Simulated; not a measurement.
# Simulated STM of Cu(111)-(√3×√3)R30°-C, hcp site, part 3 of 3

Wanted: filled- and empty-state images of Cu(111)-(√3×√3)R30°-C, hcp site.

Plane-wave DFT, PBE, built-in PAW (the session's first sound run).

So far, work function, upper face (eV): step 2 (relaxation) 5.49; step 3 (band densities for the images) 5.50.

### 4. Another functional: hamiltonian.xc = "rpbe"

This step: plane-wave DFT, RPBE, built-in PAW; Tersoff-Hamann images, but for the change named below.

The geometry is kept and the functional is RPBE; other changes against the main runs: but for the change named below files.

input.yaml

```yaml
crystal:
  lattice:
    - [4.4213289857, 0.0, 0.0]
    - [2.2106644929, 3.8289832201, 0.0]
    - [0.0, 0.0, 24.7782981627]
  atoms:
    - { symbol: Cu, position: [-1.7e-09, 0.0, 0.3430421228] }
    - { symbol: Cu, position: [0.333333335, 0.3333333317, 0.3430421228] }
    - { symbol: Cu, position: [0.6666666667, 0.6666666683, 0.3430421228] }
    - { symbol: Cu, position: [0.0, 0.6666666667, 0.4271574425] }
    - { symbol: Cu, position: [0.3333333333, 0.0, 0.4271574425] }
    - { symbol: Cu, position: [0.6666666667, 0.3333333333, 0.4271574425] }
    - { symbol: Cu, position: [0.0, 0.3333333333, 0.5108316745] }
    - { symbol: Cu, position: [0.3333333333, 0.6666666667, 0.5108316745] }
    - { symbol: Cu, position: [0.6666666667, 0.0, 0.513543334] }
    - { symbol: Cu, position: [0.0424858606, 0.0, 0.5991290306] }
    - { symbol: Cu, position: [0.2908474727, 0.3758191939, 0.5991290306] }
    - { symbol: Cu, position: [0.6666666667, 0.6241808061, 0.5991290306] }
    - { symbol: C, position: [0.6666666667, 1.0, 0.6291740732] }
kpoints:
  mp_grid: { grid: [18, 18, 1] }
hamiltonian:
  xc: rpbe
scf:
  occupations: { method: fermi_dirac, width: 0.05 }
  convergence: { dr2_threshold: 1.0e-09 }
  n_extra_bands: 26
efield:
  axis: 3
  dipole_correction: true
  ramp_position: 0.97
  ramp_width: 0.06
output:
  band_densities: [{ e_range: [-0.5, 0] }, { e_range: [0, 0.5] }]
  write_potential: true
  write_density: true
  volumetric_format: npy
```

Started as:

```console
$ dft run input.yaml --threads 4 --pin off --max-ram 12288MiB --backend cpu --events-out ev --progress --plain --runs-dir out
```

Numbers of over 12 decimals in the logs are rounded to 6 here.

What it wrote:

```text
[...]
Crystal: 13 atoms, lattice volume = 419.477 Å³
Basis set: ecut = 420 eV, 8261 PW (Γ)
Bands: 142, of which v1, the nominal top of the filled ones, is band 116 counted from 1 (115 counted from 0)
Symmetry: 6 space group operations
[...]
k-points: 37 of 324 (time reversal used)
[...]
SCF iter   1: F=—  HF=-79811.176223 eV  |F-HF|=—  |Δ(HF+E_count)|=         —  Δρ=7.93e-3  dr2=1.56e0  ethr=1.77e-3  p=-0.022 e·Å  D=-9.50e-3 V/Å  ΔV_dip=0.24 eV  dr2_dipole=5.81e-1  V_vac-E_F(+/−)=4.99/4.75 eV  ⟨swp⟩=7.1  Hψ=22077  notcnv=0  defer=425
[...]
SCF iter  14: F=-79811.119173 eV  HF=-79811.119173 eV  |F-HF|=5.97e-10  |Δ(HF+E_count)|=  5.97e-10  Δρ=3.72e-7  dr2=5.40e-10  ethr=1.00e-12  p=-0.065 e·Å  D=-2.80e-2 V/Å  ΔV_dip=0.69 eV  dr2_dipole=3.20e-12  V_vac-E_F(+/−)=5.36/4.66 eV  ⟨swp⟩=4.0  Hψ=13009  notcnv=0
SCF 1 converged in 14 iterations: F = -79811.119173 eV  dr2 = 5.40e-10
[...]
SCF converged after 14 iterations
Free energy (F): -79811.119173 eV
[...]
Internal energy: -79811.087103 eV  (E = F + TS)
E sigma→0 (E₀):  -79811.103138 eV
Entropy (-TS):   -0.032070 eV (-2.467 meV/atom)
Fermi energy:    2.679190 eV
Dipole field:    D = -0.027988 V/Å  (p = -0.064882 e·Å, saw-weighted, corrected)
Work function:   Φ+ = 5.3585 eV   Φ− = 4.6650 eV
[...]
--- Band table (eV; the first three rows and the last of 37) ---
  k-point 0: bands = [... 112 lower, 1.9450, 2.2154, 2.2154, 4.0468, 4.8081, 5.8669, 6.1245, 6.1245, ... 22 higher]
  k-point 1: bands = [... 112 lower, 2.0280, 2.1451, 2.2205, 4.1047, 4.8523, 5.2882, 5.6433, 5.7853, ... 22 higher]
  k-point 2: bands = [... 112 lower, 1.9318, 2.2315, 2.2716, 4.2032, 4.4404, 4.9771, 5.0918, 5.2227, ... 22 higher]
  k-point 36: bands = [... 112 lower, 1.1077, 1.1129, 1.3438, 1.8080, 1.8080, 2.6741, 3.6093, 3.6093, ... 22 higher]
--- Band densities, each state counted as filled ---
  window                                       electrons  max residual (eV)  cut levels
  e_range: [-0.5, 0]                            2.376543             3.0e-6           0
  e_range: [0, 0.5]                             1.666667             7.6e-5           0
```

Run time: 2.1 min. Hardware: 4 threads of Arm Neoverse V1, shared host; peak memory 3 GiB.

Numbers from this step:

| Item | Value |
| --- | --- |
| energy at zero smearing | -79811.1031 eV |
| work function, upper face | 5.359 eV |
| work function, lower face | 4.665 eV |
| dipole along the normal | -0.06488 e·Å |
| decay constant at -0.5 V | 1.407 Å⁻¹ |
| decay constant at +0.5 V | 1.272 Å⁻¹ |
| step between the vacuum levels | 0.6935 eV |

Tip height over the top atom over a1 and a2. Constant current at the density 2.375e-05 e/Å^3, sample bias -0.5 V.

Values in Å, 12 rows by 16 columns, each cell a mean:
```
3.00 2.88 2.79 2.75 2.79 2.89 3.01 3.11 3.20 3.26 3.29 3.30 3.29 3.25 3.19 3.10
3.03 2.92 2.81 2.74 2.73 2.79 2.90 3.01 3.11 3.19 3.23 3.26 3.26 3.24 3.19 3.12
3.02 2.92 2.82 2.73 2.68 2.69 2.77 2.87 2.98 3.07 3.13 3.17 3.19 3.18 3.15 3.10
2.97 2.89 2.81 2.72 2.66 2.64 2.68 2.75 2.84 2.93 3.00 3.05 3.08 3.09 3.07 3.04
2.89 2.84 2.78 2.73 2.69 2.66 2.66 2.68 2.73 2.79 2.85 2.90 2.94 2.96 2.95 2.93
2.79 2.77 2.76 2.75 2.74 2.74 2.74 2.74 2.74 2.74 2.76 2.78 2.80 2.82 2.82 2.81
2.70 2.71 2.74 2.78 2.82 2.85 2.87 2.88 2.86 2.84 2.80 2.77 2.74 2.72 2.70 2.70
2.65 2.68 2.74 2.82 2.89 2.95 2.99 3.01 3.01 2.98 2.94 2.88 2.81 2.74 2.69 2.65
2.66 2.67 2.74 2.83 2.93 3.02 3.08 3.12 3.14 3.13 3.09 3.04 2.97 2.88 2.78 2.70
2.73 2.69 2.74 2.83 2.94 3.04 3.12 3.18 3.21 3.22 3.21 3.17 3.10 3.02 2.92 2.81
2.83 2.75 2.74 2.80 2.91 3.03 3.13 3.20 3.25 3.28 3.28 3.26 3.21 3.14 3.05 2.95
2.93 2.82 2.76 2.78 2.86 2.98 3.09 3.18 3.25 3.29 3.31 3.30 3.27 3.21 3.14 3.04
```
Columns: a1 from 0 to 0.967; rows upwards: a2 from 0 to 0.967.

Tip height over the top atom over a1 and a2. Constant current at the density 1.233e-05 e/Å^3, sample bias +0.5 V.

Values in Å, 12 rows by 16 columns, each cell a mean:
```
3.00 2.91 2.82 2.78 2.81 2.89 3.00 3.10 3.18 3.24 3.27 3.28 3.27 3.23 3.18 3.10
3.03 2.93 2.84 2.77 2.76 2.81 2.90 3.01 3.10 3.17 3.22 3.24 3.24 3.22 3.18 3.11
3.01 2.93 2.84 2.76 2.71 2.72 2.79 2.89 2.98 3.07 3.13 3.16 3.18 3.17 3.14 3.09
2.97 2.90 2.82 2.75 2.70 2.68 2.71 2.78 2.86 2.94 3.01 3.06 3.08 3.08 3.07 3.03
2.89 2.85 2.80 2.76 2.72 2.70 2.69 2.72 2.77 2.82 2.88 2.92 2.95 2.96 2.95 2.93
2.81 2.80 2.79 2.78 2.78 2.77 2.77 2.76 2.76 2.78 2.80 2.82 2.83 2.84 2.84 2.83
2.73 2.75 2.78 2.82 2.85 2.88 2.89 2.89 2.87 2.85 2.82 2.80 2.77 2.75 2.74 2.73
2.68 2.71 2.77 2.84 2.91 2.96 3.00 3.01 3.00 2.98 2.94 2.89 2.83 2.77 2.72 2.68
2.69 2.70 2.76 2.85 2.94 3.02 3.08 3.11 3.13 3.12 3.08 3.03 2.97 2.89 2.80 2.73
2.76 2.73 2.76 2.84 2.94 3.04 3.12 3.17 3.20 3.21 3.19 3.15 3.09 3.02 2.93 2.83
2.86 2.79 2.77 2.82 2.92 3.02 3.11 3.19 3.24 3.26 3.26 3.24 3.20 3.13 3.05 2.96
2.94 2.85 2.80 2.80 2.87 2.97 3.08 3.17 3.23 3.27 3.29 3.28 3.25 3.20 3.13 3.04
```
Columns: a1 from 0 to 0.967; rows upwards: a2 from 0 to 0.967.

The work function comes to 5.36 eV, -0.14 eV from the first level.

### 5. Another functional: hamiltonian.xc = "r2scan"

This step: plane-wave DFT, r2SCAN, built-in PAW; Tersoff-Hamann images, but for the change named below.

The geometry is kept and the functional is r2SCAN; other changes against the main runs: but for the change named below files and cutoff 420 → 500.

Edit input.yaml of step 4 so:

```diff
@@ -22,3 +22,3 @@
 hamiltonian:
-  xc: rpbe
+  xc: r2scan
 scf:
```

What it wrote:

```text
[...]
Crystal: 13 atoms, lattice volume = 419.477 Å³
Basis set: ecut = 500 eV, 10543 PW (Γ), exchange–correlation on 144×144×768 points (64 copies of the dense FFT grid, shifted against one another)
Bands: 142, of which v1, the nominal top of the filled ones, is band 116 counted from 1 (115 counted from 0)
Symmetry: 6 space group operations
[...]
k-points: 37 of 324 (time reversal used)
[...]
SCF iter   1: F=—  HF=-79820.520529 eV  |F-HF|=—  |Δ(HF+E_count)|=         —  Δρ=2.44e-2  dr2=2.13e0  dr2_τ=6.72e-2  ethr=1.77e-3  p=-0.022 e·Å  D=-9.50e-3 V/Å  ΔV_dip=0.24 eV  dr2_dipole=3.79e-1  V_vac-E_F(+/−)=5.44/5.21 eV  ⟨swp⟩=7.5  Hψ=22251  notcnv=0  defer=425
[...]
SCF iter  19: F=-79820.298416 eV  HF=-79820.298416 eV  |F-HF|=5.97e-10  |Δ(HF+E_count)|=  3.35e-10  Δρ=1.81e-7  dr2=2.56e-10  dr2_τ=4.34e-13  ethr=1.00e-12  p=-0.068 e·Å  D=-2.95e-2 V/Å  ΔV_dip=0.73 eV  dr2_dipole=9.29e-12  V_vac-E_F(+/−)=5.60/4.87 eV  ⟨swp⟩=5.6  Hψ=12660  notcnv=0
SCF 1 converged in 19 iterations: F = -79820.298416 eV  dr2 = 2.56e-10
[...]
SCF converged after 19 iterations
an eigenvalue changed by more than its tolerance at an iteration that met the thresholds in force, so the SCF went on 2 times, its first undamped step at iteration 15: the last check found none over its tolerance
Free energy (F): -79820.298416 eV
[...]
Internal energy: -79820.267528 eV  (E = F + TS)
E sigma→0 (E₀):  -79820.282972 eV
Entropy (-TS):   -0.030888 eV (-2.376 meV/atom)
Fermi energy:    2.411187 eV
Dipole field:    D = -0.029483 V/Å  (p = -0.068347 e·Å, saw-weighted, corrected)
Work function:   Φ+ = 5.5986 eV   Φ− = 4.8680 eV
[...]
--- Band table (eV; the first three rows and the last of 37) ---
  k-point 0: bands = [... 112 lower, 1.6706, 1.9083, 1.9083, 3.8742, 4.7080, 5.7318, 5.9994, 5.9994, ... 22 higher]
  k-point 1: bands = [... 112 lower, 1.7487, 1.8402, 1.9131, 3.9343, 4.7522, 5.1354, 5.4993, 5.6438, ... 22 higher]
  k-point 2: bands = [... 112 lower, 1.6164, 1.9232, 1.9992, 4.0380, 4.2506, 4.8471, 4.9503, 5.0656, ... 22 higher]
  k-point 36: bands = [... 112 lower, 0.7472, 0.7525, 1.0112, 1.5011, 1.5011, 2.4127, 3.3861, 3.3861, ... 22 higher]
--- Band densities, each state counted as filled ---
  window                                       electrons  max residual (eV)  cut levels
  e_range: [-0.5, 0]                            2.166667             3.8e-6           0
  e_range: [0, 0.5]                             1.419753             4.5e-4           0
```

The job ended after 5.1 min (4 threads; peak memory 4.4 GiB; 20 min of CPU time).

Numbers from this step:

* energy at zero smearing: -79820.2830 eV
* work function, upper face: 5.599 eV
* work function, lower face: 4.868 eV
* dipole along the normal: -0.06835 e·Å
* decay constant at -0.5 V: 1.448 Å⁻¹
* decay constant at +0.5 V: 1.328 Å⁻¹
* step between the vacuum levels: 0.7305 eV

Tip height over the top atom over a1 and a2. Constant current at the density 1.842e-05 e/Å^3, sample bias -0.5 V.

Values in Å, 12 rows by 16 columns, each cell a mean:
```
3.02 2.92 2.82 2.77 2.79 2.86 2.97 3.07 3.17 3.23 3.27 3.28 3.28 3.25 3.19 3.12
3.04 2.94 2.84 2.77 2.74 2.78 2.87 2.98 3.08 3.16 3.21 3.24 3.25 3.23 3.19 3.13
3.02 2.94 2.85 2.76 2.71 2.70 2.75 2.84 2.94 3.03 3.10 3.14 3.16 3.16 3.14 3.09
2.98 2.91 2.83 2.76 2.70 2.67 2.69 2.74 2.83 2.91 2.98 3.03 3.06 3.07 3.06 3.03
2.89 2.84 2.80 2.76 2.72 2.70 2.70 2.71 2.74 2.78 2.83 2.88 2.91 2.93 2.93 2.92
2.80 2.79 2.77 2.77 2.77 2.77 2.77 2.77 2.76 2.77 2.77 2.79 2.80 2.82 2.82 2.82
2.71 2.73 2.76 2.80 2.84 2.87 2.90 2.91 2.90 2.87 2.84 2.80 2.77 2.74 2.72 2.71
2.67 2.70 2.75 2.82 2.89 2.95 2.99 3.02 3.02 3.00 2.96 2.91 2.85 2.78 2.73 2.69
2.70 2.69 2.75 2.83 2.92 3.01 3.07 3.12 3.14 3.14 3.12 3.07 3.00 2.92 2.84 2.75
2.76 2.72 2.75 2.82 2.92 3.02 3.10 3.17 3.21 3.22 3.21 3.18 3.12 3.05 2.96 2.86
2.87 2.79 2.76 2.80 2.89 3.00 3.10 3.18 3.24 3.27 3.28 3.26 3.22 3.16 3.08 2.99
2.95 2.85 2.79 2.78 2.85 2.95 3.06 3.15 3.23 3.27 3.29 3.29 3.27 3.22 3.15 3.07
```
Columns: a1 from 0 to 0.944; rows upwards: a2 from 0 to 0.944.

Tip height over the top atom over a1 and a2. Constant current at the density 7.641e-06 e/Å^3, sample bias +0.5 V.

Ten even steps from '_' (2.73 Å) to '@' (3.26 Å):
```
++==::....::--++**##%%@@@@@@@@%%%%**
++==--::....::==++##%%%%@@@@@@%%%%##
++==--::......::==++##%%%%%%%%%%####
++==--..______..--==++**##%%%%####**
++==::..________..--==++****####****
==--::..__________::--==++++++++++++
----::....________..::::--==========
::::::......______......::::------::
..........::::..............::::....
__......::::------::::::::......____
____..::::--==========----::....____
______::--==++++++++++++==--::..____
______..--==++****####****++==::..__
______..--==++**##%%%%####**++==--..
::......::==++##%%%%%%%%%%####++==--
--::....::==++##%%%%@@@@@@%%%%##++==
==::....::--++**##%%@@@@@@@@%%%%**++
++--::..::--==**##%%@@@@@@@@@@%%##**
```
Columns: a1 from 0 to 0.944; rows upwards: a2 from 0 to 0.944.

The work function comes to 5.60 eV, +0.10 eV from the first level.

### 6. The same run with other settings

This step: plane-wave DFT, PBE, built-in PAW; Tersoff-Hamann images.

A run with a changed input: it repeats the earlier run that gave the images with kpoints.mp_grid.grid from [18, 18, 1] to [4, 4, 1]; its output block differs too.

Edit input.yaml of step 5 so:

```diff
@@ -20,5 +20,5 @@
 kpoints:
-  mp_grid: { grid: [18, 18, 1] }
+  mp_grid: { grid: [4, 4, 1] }
 hamiltonian:
-  xc: r2scan
+  xc: pbe
 scf:
```

What it wrote:

```text
[...]
Crystal: 13 atoms, lattice volume = 419.477 Å³
Basis set: ecut = 420 eV, 8261 PW (Γ)
Bands: 142, of which v1, the nominal top of the filled ones, is band 116 counted from 1 (115 counted from 0)
Symmetry: 6 space group operations
[...]
k-points: 4 of 16 (time reversal used)
[...]
SCF iter   1: F=—  HF=-79747.236955 eV  |F-HF|=—  |Δ(HF+E_count)|=         —  Δρ=7.66e-3  dr2=2.36e0  ethr=1.77e-3  p=-0.022 e·Å  D=-9.50e-3 V/Å  ΔV_dip=0.24 eV  dr2_dipole=8.38e-1  V_vac-E_F(+/−)=5.13/4.89 eV  ⟨swp⟩=7.2  Hψ=2416  notcnv=0  defer=47
[...]
SCF iter  17: F=-79747.152418 eV  HF=-79747.152418 eV  |F-HF|=1.73e-9  |Δ(HF+E_count)|=  7.57e-10  Δρ=1.76e-7  dr2=2.53e-10  ethr=1.00e-12  p=-0.079 e·Å  D=-3.41e-2 V/Å  ΔV_dip=0.85 eV  dr2_dipole=8.73e-12  V_vac-E_F(+/−)=5.61/4.76 eV  ⟨swp⟩=3.0  Hψ=1226  notcnv=0
SCF 1 converged in 17 iterations: F = -79747.152418 eV  dr2 = 2.53e-10
[...]
SCF converged after 17 iterations
Free energy (F): -79747.152418 eV
[...]
Internal energy: -79747.097314 eV  (E = F + TS)
E sigma→0 (E₀):  -79747.124866 eV
Entropy (-TS):   -0.055104 eV (-4.239 meV/atom)
Fermi energy:    2.488203 eV
Dipole field:    D = -0.034111 V/Å  (p = -0.079076 e·Å, saw-weighted, corrected)
Work function:   Φ+ = 5.6066 eV   Φ− = 4.7614 eV
[...]
--- Band table (eV) ---
  k-point 0: bands = [... 112 lower, 1.7740, 2.1347, 2.1347, 3.9606, 4.7088, 5.7556, 5.9686, 5.9686, ... 22 higher]
  k-point 1: bands = [... 112 lower, 1.3985, 2.0978, 2.5133, 2.8551, 3.4137, 3.8160, 3.9697, 4.4267, ... 22 higher]
  k-point 2: bands = [... 112 lower, 1.2268, 1.4372, 1.7516, 2.3708, 2.6693, 3.0148, 3.2006, 3.6048, ... 22 higher]
  k-point 3: bands = [... 112 lower, 1.0967, 1.3776, 1.4078, 1.9406, 2.3436, 2.3919, 3.3840, 3.9554, ... 22 higher]
--- Band densities, each state counted as filled ---
  window                                       electrons  max residual (eV)  cut levels
  e_range: [-0.5, 0]                            2.875000             6.3e-7           0
  e_range: [0, 0.5]                             1.875000             2.4e-5           0
```

Run time: 16 s. Hardware: 4 threads; peak memory 1.2 GiB; 47 s of CPU time.

```tsv
quantity	this run	earlier run	difference
work function, upper face (eV)	5.607	5.503	0.10
work function, lower face (eV)	4.761	4.835	-0.074
dipole along the normal (e·Å)	-0.07908	-0.06251	-0.017
decay constant at -0.5 V (Å⁻¹)	1.428	1.423	0.0050
corrugation at -0.5 V, setpoint from 3 Å (Å)	0.4168	0.6732	-0.26
decay constant at +0.5 V (Å⁻¹)	1.247	1.296	-0.049
corrugation at +0.5 V, setpoint from 3 Å (Å)	0.8287	0.5910	0.24
```

What moves beyond 0.01 in its unit (for the dipole 0.5 % and 5e-5 e·Å, for corrugations under 0.1 Å a tenth of their size): dipole along the normal (-0.0166 e·Å), corrugation at -0.5 V, setpoint from 3 Å (-0.256 Å), corrugation at +0.5 V, setpoint from 3 Å (+0.238 Å), work function, upper face (+0.103 eV) and work function, lower face (-0.0736 eV), among others.

The change shows in the results, which are not taken further.

### 7. A changed input

An input spoilt on purpose, to show how the run answers: it repeats the earlier run that gave the images with kpoints.mp_grid from mp_grid to mp_grids, and scf.max_iter set to 60; its output block differs too.

Edit input.yaml of step 6 so:

```diff
@@ -20,3 +20,3 @@
 kpoints:
-  mp_grid: { grid: [4, 4, 1] }
+  mp_grids: { grid: [18, 18, 1] }
 hamiltonian:
@@ -27,2 +27,3 @@
   n_extra_bands: 26
+  max_iter: 60
 efield:
```

What it wrote:

```text
Error: YAML parse error: error: line 21 column 3: unknown field `mp_grids`, expected one of mp_grid, list, band_path, initial_grid, further_shifts
  --> <input>:21:3
   |
19 |     - { symbol: C, position: [0.6666666667, 1.0, 0.6291740732] }
20 | kpoints:
21 |   mp_grids: { grid: [18, 18, 1] }
   |   ^ unknown field `mp_grids`, expected one of mp_grid, list, band_path, initial_grid, further_shifts
22 | hamiltonian:
23 |   xc: pbe
   |
```

Wall time 0.02 s (4 threads); peak memory 0.02 GiB.

The input was rejected at the start.

The program's message: “Error: YAML parse error: error: line 21 column 3: unknown field `mp_grids`, expected one of mp_grid, list, band_path, initial_grid, further_shifts”

A key was misspelt on purpose.

### 8. Outcome

```
work function                                                       : 5.50 eV
filled states, sample bias -0.1 V, setpoint the mean density at 3 Å : corrugation 0.83 Å, highest over C
filled states, sample bias -0.1 V, setpoint the mean density at 5 Å : corrugation 0.58 Å, highest over C
filled states, sample bias -0.5 V, setpoint the mean density at 3 Å : corrugation 0.67 Å, highest over C
filled states, sample bias -0.5 V, setpoint the mean density at 5 Å : corrugation 0.37 Å, highest over C
filled states, sample bias -1 V, setpoint the mean density at 3 Å   : corrugation 0.56 Å, highest over C
filled states, sample bias -1 V, setpoint the mean density at 5 Å   : corrugation 0.30 Å, highest over C
empty states, sample bias +0.1 V, setpoint the mean density at 3 Å  : corrugation 0.47 Å, highest over C
empty states, sample bias +0.1 V, setpoint the mean density at 5 Å  : corrugation 0.13 Å, highest over C
empty states, sample bias +0.5 V, setpoint the mean density at 3 Å  : corrugation 0.59 Å, highest over C
empty states, sample bias +0.5 V, setpoint the mean density at 5 Å  : corrugation 0.23 Å, highest over C
empty states, sample bias +1 V, setpoint the mean density at 3 Å    : corrugation 0.66 Å, highest over C
empty states, sample bias +1 V, setpoint the mean density at 5 Å    : corrugation 0.34 Å, highest over C
```

**Reading.** The bright spots lie over C in the filled states and over C in the empty states, with corrugations from 0.13 to 0.83 Å. Between 3 and 5 Å the density falls as exp(−2κz) with κ from 1.26 to 1.46 Å⁻¹, so the current drops by a factor of 12 to 18 per ångström. Windows of 0.1 eV or less hold few states of the mesh, so their images are sensitive to sampling. The Tersoff-Hamann model takes an s-wave tip and leaves out forces between tip and sample. The in-plane cell was held at the value typed in, not relaxed.

[Logs are printed without paths, hosts, clocks, repeated set-up lines and the standing remarks that a program may print on its own settings, such as how far it seeks lower states.]

[Hosts, paths, dates, database ids (printed as entryN), source tags and the programs' standing remarks are cut or masked in the printed files.]
